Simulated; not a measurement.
# bismuthene monolayer: gap against applied field, fitted and tested on a withheld row

System: bismuthene monolayer, 2 Bi in the cell. Cell as run: a = 4.276, b = 4.276, c = 19.749 Å, angles 90.0, 90.0, 120.0°, 2 atoms. From the study “Bismuthene monolayer in a perpendicular field”.

Method: plane-wave DFT, PBE-D3(BJ), built-in PAW; response to a field along the normal, atoms held. Semilocal functionals give gaps that are too small, and excitons are not included.

The smaller of the gaps on the path and on the k-mesh, counted as 0 under 0.03 eV.

Computed values, one withheld:

```tsv
applied field (V/Å)	gap (eV)
-0.2	0.5845
-0.1	0.5851
0	0.5853
0.1	?
0.2	0.5845
0.35	0.5828
```

**Question.** Fit the rows given and predict the gap at applied field = 0.1 V/Å.

**Law.** A field shifts band edges to first order where they sit on different layers and to second order through mixing, so the gap is fitted as a parabola in the field. In symbols, E_g = c0 + c1 F + c2 F², with gap in eV.

**Fit.** Least squares on 5 rows gives c0 = 0.585307, c1 = -1.6080e-5 and c2 = -0.020377.

```tsv
applied field (V/Å)	computed	fit	computed − fit
-0.2	0.5845	0.58450	0.00000
-0.1	0.5851	0.58510	0.00000
0	0.5853	0.58531	-0.00001
0.2	0.5845	0.58449	0.00001
0.35	0.5828	0.58281	-0.00001
```

The linear term is -1.6e-5 eV per V/Å and the quadratic one -0.0204 eV per (V/Å)².

**Prediction.** At applied field = 0.1 V/Å the law predicts 0.58510 eV. The computed value is 0.5851 eV, within one unit of its last digit of the prediction. The row lies between fitted rows, so this is an interpolation. The miss is of the size of the rounding of the printed values.

Measured cost of this study's runs, whether or not they are used above (PBE-D3(BJ), Bi, 2 atoms, k-mesh 12×12×1, cutoff 420 eV), all on 2 threads of AMD EPYC 7R43 (Zen 3), shared host:

| run | runs | wall time |
| --- | --- | --- |
| SCF, bands and DOS | 2 | 27 to 29 s each |
| SCF and bands | 4 | 16 to 18 s each |

[Logs are printed without paths, hosts, clocks, repeated set-up lines and the standing remarks that a program may print on its own settings, such as how far it seeks lower states.]

[Hosts, paths, dates, database ids (printed as entryN), source tags and the programs' standing remarks are cut or masked in the printed files.]

[Maps of the electrostatic potential energy from the program leave out the sawtooth potential of an applied field or a dipole correction, so their vacuum need not be flat; planar profiles and work functions include it.]
